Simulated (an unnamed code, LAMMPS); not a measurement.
# A ladder of settings on ionic liquid EMIM+ methanesulfonate with Li salt at 450 K (144 atoms), part 2 of 4

One fixed geometry of ionic liquid EMIM+ methanesulfonate with Li salt at 450 K (144 atoms) is solved on a ladder of settings. A setting counts as converged where the r.m.s. difference of forces stays under 1 % of the r.m.s. force.

unnamed code; Kohn-Sham DFT, PBE+D4, PAW (set soft_2), plane waves.

The cell: 36 C, 10 N, 73 H, 6 S, 18 O and 1 Li. The network of contacts between molecules at the start is that of the classical potential that made the cell. The density was typed from a rule of thumb and may lie off the real one at this temperature. Only the Γ point is sampled in the main run, in a cell whose shortest periodic width is 11 Å.

So far. Step 3 (Plane-wave single point): The r.m.s. force component of 1.1 eV/Å and the pressure of 3.3 GPa set the scale for the differences below.

## 4. Charge -1 (smearing 0.025 eV, spin polarised)

One electron is added with the atoms held, which probes the frontier levels; spin is allowed. Besides, the occupations change to fermi-dirac smearing of 0.025 eV.

The input, input.yaml:

```yaml
crystal:
  lattice:
    - [11.44905, 0.0, 0.0]
    - [0.0, 11.44905, 0.0]
    - [0.0, 0.0, 11.44905]
  atoms:
    [... the 144 atom lines of step 3 ...]
total_charge: -1
kpoints:
  mp_grid: { grid: [1, 1, 1] }
hamiltonian:
  xc: pbe
  dispersion: d4
scf:
  occupations: { method: fermi_dirac, width: 0.025 }
  lower_state_search: "off"
output:
  forces: true
  stress: true
  populations: true
  dos:
    method: { smearing: { sigma: 0.1 } }
    de: 0.1
    projected: { site_lists: { C: [C], H: [H], Li: [Li], "N": ["N"], O: [O] } }
  eigenvalues: true
  write_density: true
  write_potential: true
  volumetric_format: npy
magnetization:
  spin_polarized: true
```

Launch:

```
dft run input.yaml --threads 8 --pin off --max-ram 15872MiB --backend cpu --events-out ev --progress --plain --runs-dir out
```

Numbers of over 12 decimals in the logs are rounded to 6 here.

The log of the run:

```text
[...]
Crystal: 144 atoms, lattice volume = 1500.750 Å³
Basis set: ecut = 420 eV, 29423 PW (Γ), exchange–correlation on 160×160×160 points (8 copies of the dense FFT grid, shifted against one another)
Bands: 352, of which v1, the nominal top of the filled ones, is band 208 counted from 1 (207 counted from 0)
Symmetry: 1 space group operations
[...]
k-points: 1
[...]
SCF iter   1: F=—  HF=-29947.182264 eV  |F-HF|=—  |Δ(HF+E_count)|=         —  Δρ=5.94e-2 (↑5.94e-2 ↓5.94e-2)  dr2=2.42e2  dr2_m=0.00e0  M=0.000 μB ∫|m|=0.000 μB  β_m=0.30  ethr=3.10e-3  ⟨swp⟩=5.0  Hψ=1504  notcnv=0  defer=102
[...]
spin=Collinear: Resta preconditioning applied to the charge; magnetization (m = ρ↑ − ρ↓) channel mixes plain (no charge-response kernel on spin).
SCF iter   2: F=—  HF=-29893.711667 eV  |F-HF|=—  |Δ(HF+E_count)|=    5.35e1  Δρ=3.68e-2 (↑3.68e-2 ↓3.68e-2)  dr2=8.64e1  dr2_m=0.00e0  M=0.000 μB ∫|m|=0.000 μB  β_m=0.49  ethr=3.10e-3  ⟨swp⟩=2.0  Hψ=605  notcnv=0  defer=135
SCF iter   3: F=—  HF=-29869.619852 eV  |F-HF|=—  |Δ(HF+E_count)|=    2.41e1  Δρ=1.46e-2 (↑1.46e-2 ↓1.46e-2)  dr2=1.84e1  dr2_m=0.00e0  M=0.000 μB ∫|m|=0.000 μB  β_m=0.47  ethr=3.10e-3  ⟨swp⟩=3.0  Hψ=624  notcnv=0  defer=136
[...]
SCF iter  33: F=-29864.643324 eV  HF=-29864.643324 eV  |F-HF|=1.23e-8  |Δ(HF+E_count)|=   1.71e-9  Δρ=5.93e-7 (↑5.93e-7 ↓2.07e-7)  dr2=1.52e-8  dr2_m=1.43e-9  M=0.987 μB ∫|m|=1.103 μB  β_m=0.45  ethr=1.14e-12  ⟨swp⟩=5.0  Hψ=3037  notcnv=0
SCF iter  34: F=-29864.643324 eV  HF=-29864.643324 eV  |F-HF|=1.39e-9  |Δ(HF+E_count)|=  1.75e-10  Δρ=2.51e-7 (↑2.51e-7 ↓1.37e-7)  dr2=2.07e-9  dr2_m=3.34e-10  M=0.987 μB ∫|m|=1.103 μB  ethr=1.14e-12  ⟨swp⟩=5.0  Hψ=2709  notcnv=0
SCF 1 converged in 34 iterations: F = -29864.643324 eV  dr2 = 2.07e-9
[...]
SCF converged after 34 iterations
Magnetization: 0.9871 μB (207.9936 up, 207.0064 down)
Absolute magnetization: 1.1041 μB (∫|ρ↑−ρ↓|, with the PAW one-centre terms)
[...]
Per-site moments (μB) at R_I (Å): [(0.000370357, 0.428445), (-0.000367582, 0.444034), (0.023370, 0.551483), (0.00836074, 0.449801), (-0.000692028, 0.449769), [...]
Free energy (F): -29864.643324 eV
[...]
Internal energy: -29864.611510 eV  (E = F + TS)
E sigma→0 (E₀):  -29864.627417 eV
Entropy (-TS):   -0.031813 eV (-0.221 meV/atom)
Fermi energy:    3.843525 eV
[...]
Σ components = -29864.643324   (vs F -29864.643324, Δ=0.00e0)
--- Forces (eV/Å), atoms counted from 1 ---
  atom   1  C      1.31250809    -1.24052404    -0.78073617
  atom   2  C      0.91296580     0.39282011    -1.33191501
  atom   3  N      0.55527935     0.89764487     1.10181673
  atom   4  C     -1.00020416    -1.07267018    -0.25065601
[...]
atom 144  Li    -0.04661656    -0.26484338     0.29376429
  max |Σ_I F_I| component: 1.95e-5 eV/Å
--- Stress (GPa, compression-positive) ---
        3.786494       0.335454      -0.616120
        0.335454       3.732642       0.217084
       -0.616120       0.217085       2.704960
  P = ⅓ Tr σ = 3.4080 GPa (34.080 kbar)
--- Band table (eV) ---
[...]
--- Löwdin populations: 144 sites ---
  site symbol       q [e]    m [muB]
     0      C      4.4491     0.0014
     1      C      4.1691    -0.0015
     2      N      4.9754     0.0391
[...]
143     Li      2.2504     0.0005
  spilling = 0.017349 (of n_electrons = 415.000000)
```

Wall time 42 s (8 threads of Arm Neoverse V1, shared host); peak memory 3.1 GiB.

The program notes that spin was on with no starting moments.

Keys that differ from the reference: magnetization.spin_polarized = true, scf.lower_state_search = "off", scf.occupations.width = 0.025 and total_charge = -1.

Forces differ from the reference by 167 meV/Å r.m.s., 15 % of their size. It took 2.9 times the reference's time (shared host, so rough). The charged cell sits on a uniform background, and 3 levels, counted over both spins, are partly filled, with a moment of 0.99 μB; smearing, self-interaction or a start without moments can each leave the charge so.

Read from the output:

| Item | Value |
| --- | --- |
| free energy | -29864.6433 eV |
| free energy per atom | -207.3934 eV/atom |
| SCF cycles | 34 |
| pressure | 3.408 GPa |
| r.m.s. force component | 1.114 eV/Å |
| longest force | 5.716 eV/Å |
| Fermi energy | 3.844 eV |
| levels partly filled by over 2 per cent | 3 |
| total moment | 0.9871 μB |
| absolute moment | 1.104 μB |
| spilling of the projection | 0.01735 |

Length of the force by element and coordination:

```csv
element,coordination,atoms,mean length of the force (eV/Å),spread,least,most
C,all,36,2.13,1.12,0.712,5.72
C,3,15,1.73,0.565,1.02,3.20
C,4,21,2.42,1.32,0.712,5.72
H,all,73,1.16,0.692,0.190,4.06
Li,all,1,0.398,0,0.398,0.398
N,all,10,2.23,0.562,1.50,3.16
O,all,18,1.95,0.853,0.704,3.55
O,1,14,2.06,0.817,0.929,3.55
O,2,4,1.59,0.876,0.704,2.76
S,all,6,3.07,0.640,2.25,4.14
```

Löwdin charges by element and coordination (they lack the spilled electrons, 0.050 e an atom on average):

```csv
element,coordination,atoms,mean charge (e),spread,least,most
C,all,36,-0.267,0.242,-0.702,0.0644
C,3,15,-0.0439,0.0601,-0.130,0.0644
C,4,21,-0.426,0.191,-0.702,-0.150
H,all,73,0.212,0.0232,0.15,0.269
Li,all,1,0.750,0,0.750,0.750
N,all,10,0.0345,0.0241,-0.0051,0.0909
O,all,18,-0.833,0.0161,-0.866,-0.800
O,1,14,-0.835,0.0173,-0.866,-0.800
O,2,4,-0.825,0.0068,-0.833,-0.815
S,all,6,2.37,0.0345,2.29,2.41
```

Magnetic moments by element and coordination:

```csv
element,coordination,atoms,mean moment (μB),spread,least,most
C,all,36,0.0032,0.0083,-0.0036,0.0405
C,3,15,0.0074,0.0116,-0.0036,0.0405
C,4,21,2.0e-4,3.0e-4,-4.0e-4,0.0011
H,all,73,1.0e-4,4.0e-4,-8.0e-4,0.002
Li,all,1,0,0,0,0
N,all,10,0.0176,0.0141,0.0013,0.0503
O,all,18,3.0e-4,3.0e-4,1.0e-4,0.0013
O,1,14,3.0e-4,3.0e-4,1.0e-4,0.0013
O,2,4,1.0e-4,0,1.0e-4,2.0e-4
S,all,6,1.0e-4,0,0,1.0e-4
```

States in the cell by windows of 1 eV, zero at the Fermi level; the larger projections on atomic orbitals stand beside the total:

```csv
from (eV),to (eV),total up,total down,C p,O p,H s,N p,C s
-18,-17,4.9,5.0,0.4,0.0,1.4,2.8,5.1
-17,-16,8.5,8.3,0.9,0.1,4.1,1.5,7.4
-16,-15,3.7,3.8,0.6,0.1,1.7,0.9,3.0
-15,-14,5.7,5.6,2.6,0.0,2.2,2.8,3.2
-14,-13,7.0,6.8,4.9,0.0,2.7,2.4,3.0
-13,-12,5.1,5.3,3.8,0.6,2.2,1.0,1.4
-12,-11,8.3,8.2,4.3,2.6,2.4,1.5,1.1
-11,-10,12.5,12.4,12.1,0.6,4.5,5.8,0.8
-10,-9,27.1,27.2,21.7,9.2,9.3,5.2,0.9
-9,-8,19.4,19.5,16.5,7.2,7.4,2.8,0.2
-8,-7,20.7,20.6,21.3,4.9,11.5,1.7,0.2
-7,-6,9.3,9.4,5.0,9.1,3.1,0.7,0.1
-6,-5,15.8,15.3,5.4,18.8,1.3,4.3,0.1
-5,-4,17.9,18.5,10.3,21.7,1.1,1.6,0.3
-4,-3,7.0,7.0,0.5,12.9,0.2,0.0,0.0
-3,-2,0.1,0.1,0.0,0.2,0.0,0.0,0.0
-2,-1,0.0,0.0,0.0,0.0,0.0,0.0,0.0
-1,0,0.6,0.0,0.3,0.0,0.0,0.2,0.0
0,1,7.8,8.2,9.5,0.1,1.0,3.7,0.3
1,2,6.4,6.5,4.1,0.1,3.3,0.6,1.4
2,3,12.6,12.5,4.4,0.5,7.2,0.5,2.3
3,4,20.4,20.4,7.5,1.4,9.4,0.8,2.7
4,5,23.8,23.7,8.2,2.5,10.5,1.1,2.9
```

Between -26 and -18 eV lie 64 more states.

Not all projections were asked for or kept, so they needn't add up to the total.

The levels nearest the highest filled one (over half full), pooled over k-points and spins:

```csv
level less the highest filled one (eV),occupation
-3.58,1
-3.36,1
-3.36,1
-3.11,1
-3.11,1
0,0.754
0.0619,0.205
0.115,0.029
0.157,0.006
0.165,0.004
0.205,0.001
0.213,0.001
```

Spin density in the ac plane at fractional y = 0.049, with atoms of C and H and N and O within 0.2 Å of it.

Ten even steps from '0' (-0.004 e/Å³) to '9' (0.066 e/Å³), each cell a mean:
```
00000000000000000000000000000000
00000000000000000000000000000000
00000000000000000000000000000000
00000000000000000000000000000000
00110000000000000000000000000000
12531000000000000000000000000000
01320000000000000000000000000000
00000000000000000000000011000012
00000000000000000011100000000122
00000000000000000134210000000000
00000000000000011179410000000000
00000000000000013753100000000000
00000000000000011210000000000000
00000000000000000000000000000000
00000000000000000000000000000000
00000000000000000000000000000000
00000000000000000000000000000000
00000000000000000000000000000000
00000000000000000000000000000000
00000000000000000000000000000000
00000000000000000000000000000000
00000000000000000000000000000000
00000000000000000000000000000000
00000000000000000000000000000000
```
Columns run along a (11.4 Å), rows up along c (11.4 Å). Atoms in or near the plane, at fractional coordinates: C at (0.57, 0.53), H at (0.50, 0.59), C at (0.78, 0.71), N at (0.98, 0.66), C at (0.05, 0.75), H at (0.01, 0.47), H at (0.03, 0.84), C at (0.62, 0.02), O at (0.52, 0.83), H at (0.61, 0.11).

Electrostatic potential energy in the ac plane at fractional y = 0.049, with atoms of C and H and N and O within 0.2 Å of it. With pseudopotentials it is smooth inside the atoms' cores, unlike the true potential.

Ten even steps from '_' (-46 eV) to '@' (7 eV), each cell a mean:
```
@@@@@@@@@@@@@@@@@@@@@@%%++--::....==**==--**%%@@@@@@@@%%++**@@@@
@@@@@@@@@@@@@@@@@@@@@@@@%%**::....--##%%%%@@@@@@@@@@@@@@@@@@@@@@
%%##%%@@@@@@@@@@@@@@@@@@@@%%**--..==%%@@@@@@@@@@@@@@@@@@@@@@@@@@
++..**@@@@@@@@%%%%@@@@@@@@@@%%--__..**@@@@@@@@@@@@@@@@@@@@@@@@@@
**--++##@@@@@@@@@@@@@@@@@@@@@@++..::##@@@@@@@@@@@@%%%%@@@@@@@@%%
--____--%%@@@@@@@@%%%%%%@@@@@@@@%%%%@@@@@@@@@@%%**++##%%@@@@@@%%
--__..++%%%%@@@@@@%%##%%@@@@@@@@@@@@@@@@@@@@%%++____::##%%%%##**
__==##%%%%%%@@@@@@@@@@@@@@@@@@@@@@@@@@@@@@@@@@**::__--######::__
__++%%%%%%@@@@@@@@@@@@@@@@@@@@%%##%%@@@@@@@@@@%%####%%%%%%##::__
--::==##%%@@@@@@@@@@@@@@@@@@%%==..**##%%@@@@@@@@@@@@@@@@@@%%##++
..____**%%@@@@@@@@@@@@@@@@@@@@##==..__::##@@@@@@@@@@@@@@@@@@%%##
--::==##@@@@@@@@@@@@@@@@@@@@@@@@**____..**%%@@@@@@@@@@@@@@@@@@##
__++%%@@@@@@@@@@@@@@@@@@@@@@@@@@%%**==**##%%%%@@@@@@@@@@@@@@@@**
##%%@@@@@@@@@@@@@@@@##++**@@@@@@@@@@%%%%######%%@@@@@@@@@@@@@@%%
@@@@@@@@@@@@@@@@@@%%**==**@@@@@@@@@@@@%%%%++==**%%@@@@@@@@@@@@@@
@@@@@@@@@@@@@@%%**++**##%%@@@@@@@@@@@@@@%%######%%@@@@@@@@@@@@@@
@@@@@@@@@@@@@@##--::--**%%@@@@@@@@@@@@@@@@@@@@@@@@@@@@@@@@@@@@@@
@@@@@@@@@@@@@@%%++::--##%%@@@@@@@@@@@@@@@@@@@@@@@@@@@@@@@@@@@@@@
@@@@@@@@@@@@@@@@**----%%@@@@@@@@@@@@@@@@@@@@@@@@@@@@@@@@@@@@@@@@
%%@@@@@@@@@@@@@@@@####@@@@@@@@@@@@@@@@@@@@@@@@@@@@@@@@@@@@%%####
**##**##@@@@@@@@@@@@@@@@@@@@@@@@@@@@%%**##@@@@@@@@@@@@@@##==::--
==--..::##@@@@@@@@@@@@@@@@@@@@@@@@@@##::++%%@@@@@@@@@@%%**::....
****--==%%@@@@%%%%@@@@@@%%%%%%@@@@%%**::..++%%@@@@@@@@@@##++----
@@@@@@@@@@@@@@%%%%@@@@%%==::==****##++____..##@@@@@@@@%%****##%%
```
Columns run along a (11.4 Å; values clipped at the 3rd and 97th percentile), rows up along c (11.4 Å). Atoms in or near the plane, at fractional coordinates: C at (0.57, 0.53), H at (0.50, 0.59), C at (0.78, 0.71), N at (0.98, 0.66), C at (0.05, 0.75), H at (0.01, 0.47), H at (0.03, 0.84), C at (0.62, 0.02), O at (0.52, 0.83), H at (0.61, 0.11).

## 5. Norm-conserving potentials (1240 eV)

The potentials are swapped, which tests an error that a higher cutoff doesn't remove. Both sets freeze the same number of core electrons. Besides, the cutoff goes from 420 to 1240 eV.

This step: Kohn-Sham DFT, PBE+D4, norm-conserving pseudopotentials, plane waves (unnamed code).

input.yaml, the sections that differ from step 4:

```yaml
hamiltonian:
  xc: pbe
  dispersion: d4
  pseudopotentials: { kind: nc }
scf:
  occupations: { method: fermi_dirac, width: 0.05 }
output:
  forces: true
  stress: true
  populations: intrinsic
  dos:
    method: { smearing: { sigma: 0.15 } }
    de: 0.1
    projected: { site_lists: { C: [C], H: [H], Li: [Li], "N": ["N"], O: [O] } }
  eigenvalues: true
# crystal, kpoints: as in step 4
# total_charge: removed
# magnetization: removed
```

The log of the run:

```text
[...]
Crystal: 144 atoms, lattice volume = 1500.750 Å³
Basis set: ecut = 1240 eV, 148789 PW (Γ), exchange–correlation on 270×270×270 points (8 copies of the dense FFT grid, shifted against one another)
Bands: 351, of which v1, the nominal top of the filled ones, is band 207 counted from 1 (206 counted from 0)
Symmetry: 1 space group operations
[...]
k-points: 1
[...]
SCF iter   1: F=—  HF=-20447.697056 eV  |F-HF|=—  |Δ(HF+E_count)|=         —  Δρ=1.25e-1  dr2=2.41e2  ethr=3.10e-3  ⟨swp⟩=7.0  Hψ=2059  notcnv=0  defer=59
[...]
SCF iter  12: F=—  HF=-20363.252765 eV  |F-HF|=—  |Δ(HF+E_count)|=   2.72e-7  Δρ=3.23e-6  dr2=1.43e-7  ethr=3.68e-10  ⟨swp⟩=3.0  Hψ=414  notcnv=0  defer=136
SCF iter  13: F=-20363.252765 eV  HF=-20363.252765 eV  |F-HF|=1.64e-9  |Δ(HF+E_count)|=   7.59e-8  Δρ=1.50e-6  dr2=2.94e-8  ethr=2.42e-11  ⟨swp⟩=22.0  Hψ=3395  notcnv=0
SCF 1 converged in 13 iterations: F = -20363.252765 eV  dr2 = 2.94e-8
SCF converged after 13 iterations
Free energy (F): -20363.252765 eV
[...]
Internal energy: -20363.252765 eV  (E = F + TS)
E sigma→0 (E₀):  -20363.252765 eV
Fermi energy:    2.027875 eV
[...]
Σ components = -20363.252765   (vs F -20363.252765, Δ=0.00e0)
--- Forces (eV/Å), atoms counted from 1 ---
  atom   1  C      1.30828510    -1.26351295    -0.81729367
  atom   2  C      0.86758253     0.61717136    -1.24209033
  atom   3  N      0.90274053     0.40191219     1.30899251
  atom   4  C     -1.39453422    -1.19659569    -0.19228771
[...]
atom 144  Li    -0.02386167    -0.28868130     0.30598089
  max |Σ_I F_I| component: 1.16e-4 eV/Å
--- Stress (GPa, compression-positive) ---
        3.688012       0.391643      -0.603022
        0.391643       3.599493       0.247594
       -0.603022       0.247594       2.520221
  P = ⅓ Tr σ = 3.2692 GPa (32.692 kbar)
--- Band table (eV) ---
[...]
--- intrinsic populations: 144 sites ---
  site symbol       q [e]
     0      C      4.4842
     1      C      4.2042
     2      N      5.0323
[...]
143     Li      2.2532
  spilling = -0.000000 (of n_electrons = 414.000000)
```

The job ended after 57 s (8 threads; peak memory 6.7 GiB).

Forces differ from the reference by 10 meV/Å r.m.s., 0.92 % of their size. It took 57 s and 13 cycles; the reference's time can't be set against it, since the two runs asked for unlike analyses.

## 6. Functional PBEsol+D4

PBEsol restores the gradient expansion of exchange for slowly varying densities and usually gives shorter bonds in solids than PBE. Besides, the parameters of the dispersion term change with the functional.

This step: Kohn-Sham DFT, PBEsol+D4, PAW (set soft_2), plane waves (unnamed code).

input.yaml, the sections that differ from step 5:

```yaml
hamiltonian:
  xc: pbesol
  dispersion: d4
output:
  forces: true
  stress: true
  populations: true
  dos:
    method: { smearing: { sigma: 0.1 } }
    de: 0.1
    projected: { site_lists: { C: [C], H: [H], Li: [Li], "N": ["N"], O: [O] } }
  eigenvalues: true
# crystal, kpoints, scf: as in step 5
```

The log of the run:

```text
[...]
Crystal: 144 atoms, lattice volume = 1500.750 Å³
Basis set: ecut = 420 eV, 29423 PW (Γ), exchange–correlation on 160×160×160 points (8 copies of the dense FFT grid, shifted against one another)
Bands: 351, of which v1, the nominal top of the filled ones, is band 207 counted from 1 (206 counted from 0)
Symmetry: 1 space group operations
[...]
k-points: 1
[...]
SCF iter   1: F=—  HF=-29418.936544 eV  |F-HF|=—  |Δ(HF+E_count)|=         —  Δρ=8.09e-3  dr2=1.06e0  ethr=1.77e-3  ⟨swp⟩=5.0  Hψ=1512  notcnv=0  defer=121
[...]
SCF iter   9: F=—  HF=-29418.651951 eV  |F-HF|=—  |Δ(HF+E_count)|=   3.39e-6  Δρ=5.93e-6  dr2=6.25e-7  ethr=9.84e-10  ⟨swp⟩=2.0  Hψ=420  notcnv=0  defer=136
SCF iter  10: F=-29418.651951 eV  HF=-29418.651951 eV  |F-HF|=6.12e-8  |Δ(HF+E_count)|=   5.28e-7  Δρ=2.25e-6  dr2=9.54e-8  ethr=2.42e-11  ⟨swp⟩=14.0  Hψ=2749  notcnv=0
SCF 1 converged in 10 iterations: F = -29418.651951 eV  dr2 = 9.54e-8
[...]
SCF converged after 10 iterations
Free energy (F): -29418.651951 eV
[...]
Internal energy: -29418.651951 eV  (E = F + TS)
E sigma→0 (E₀):  -29418.651951 eV
Fermi energy:    1.989764 eV
[...]
Σ components = -29418.651951   (vs F -29418.651951, Δ=0.00e0)
--- Forces (eV/Å), atoms counted from 1 ---
  atom   1  C      1.51538983    -1.44532229    -0.67704082
  atom   2  C      0.77978370     0.40805654    -1.54684035
  atom   3  N      0.95088710     0.37236007     1.28114756
  atom   4  C     -1.65772005    -1.32017405     0.07527882
[...]
atom 144  Li    -0.02667728    -0.28205733     0.30213838
  max |Σ_I F_I| component: 1.77e-4 eV/Å
--- Stress (GPa, compression-positive) ---
        2.951086       0.439793      -0.512052
        0.439792       2.857962       0.284050
       -0.512052       0.284050       1.814895
  P = ⅓ Tr σ = 2.5413 GPa (25.413 kbar)
--- Band table (eV) ---
[...]
--- Löwdin populations: 144 sites ---
  site symbol       q [e]
     0      C      4.4648
     1      C      4.1814
     2      N      4.9512
[...]
143     Li      2.2545
  spilling = 0.016947 (of n_electrons = 414.000000)
```

Run time: 14 s. Hardware: 8 threads; peak memory 1.9 GiB.

Forces differ from the reference by 137 meV/Å r.m.s., 12 % of their size; the pressure by -0.73 GPa and the gap by +0.033 eV.

[end of part 2 of 4]

[Logs are printed without paths, hosts, clocks, repeated set-up lines and the standing remarks that a program may print on its own settings, such as how far it seeks lower states.]

[Hosts, paths, dates, database ids (printed as entryN), source tags and the programs' standing remarks are cut or masked in the printed files.]
